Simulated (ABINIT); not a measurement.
Entries from a set of simulations; values are calculated unless marked as measured. Some values are withheld and marked by numbers in brackets.

```
RbSrBr3 (Pm-3m): modes at Γ and the response to a field
1.0
     5.77137    0.00000    0.00000
     0.00000    5.77137    0.00000
     0.00000    0.00000    5.77137
Rb Sr Br
1 1 3
Direct
  0.00000 0.00000 0.00000
  0.50000 0.50000 0.50000
  0.50000 0.50000 0.00000
  0.50000 0.00000 0.50000
  0.00000 0.50000 0.50000
# method: DFT LDA, scalar-relativistic, plane waves, PseudoDojo norm-conserving pseudopotentials
# program: ABINIT 10.8.3
# settings of one run: cutoff 28 Ha, 4×4×4 k-mesh, nonlocal form spherical harmonics, fixed occupations, q point (0, 0, 0), field response on, tolvrs 1.00e-10
# notes: The structure was built from a prototype and need not be the compound’s stable phase. These are harmonic frequencies at zero temperature: anharmonic shifts and linewidths and thermal expansion are left out.
# space group after relaxation: Pm-3m
# volume per atom: 38.4 Å³
# highest optical zone-centre mode (no LO-TO term): [1]
# lowest optical zone-centre mode: -40.8 cm⁻¹
# highest mode moved by the LO-TO term: 223.0 cm⁻¹
# mean high-frequency dielectric constant: 2.92
# largest Born charge in size (third of the trace): 2.41 e
# imaginary optical modes at the zone centre (no q mesh in this session): yes
```

Fill in the bracketed values.

[1] highest optical zone-centre mode (no LO-TO term) (RbSrBr3): 198.4 cm⁻¹. At the LDA level the optical modes of RbSrBr3 (Pm-3m) at the zone centre (no LO-TO term) run from 41i to 198 cm⁻¹, so the structure is a saddle point, with 6 modes beyond 10i cm⁻¹ there.

Wall times in the study that this comes from, which may hold more runs than are used here (ABINIT, LDA, RbSrBr3, 5 atoms, k-mesh 4×4×4), on shared hosts:

| run | cutoff | hardware | runs | wall time |
| --- | --- | --- | --- | --- |
| single point | 28 Ha | 4 MPI ranks of Arm Neoverse V1 | 2 | 36 to 43 s each |
| relax cell and atoms | 29 Ha | 4 MPI ranks of Arm Neoverse V1 | 2 | 51 s to 6.7 min each |
| relax cell and atoms | 35 Ha | 4 MPI ranks of Arm Neoverse V1 | 1 | 1.9 min |
| non-self-consistent bands | 28 Ha | 4 MPI ranks of Arm Neoverse V1 | 1 | 28 s |
| zone-centre linear response | 28 Ha | 4 MPI ranks of Arm Neoverse V1 | 1 | 7.5 min |
| zone-centre analysis | 28 Ha | 1 thread of Arm Neoverse V1 | 1 | 0.52 s |

Each time is that of one step. Some steps read the files of earlier runs, which need not all be listed here.

[Host names and launcher messages were left out of these logs when they were recorded.]

[Logs are printed without paths, hosts, clocks, repeated set-up lines and the standing remarks that a program may print on its own settings, such as how far it seeks lower states.]

[Hosts, paths, dates, database ids (printed as entryN), source tags and the programs' standing remarks are cut or masked in the printed files.]
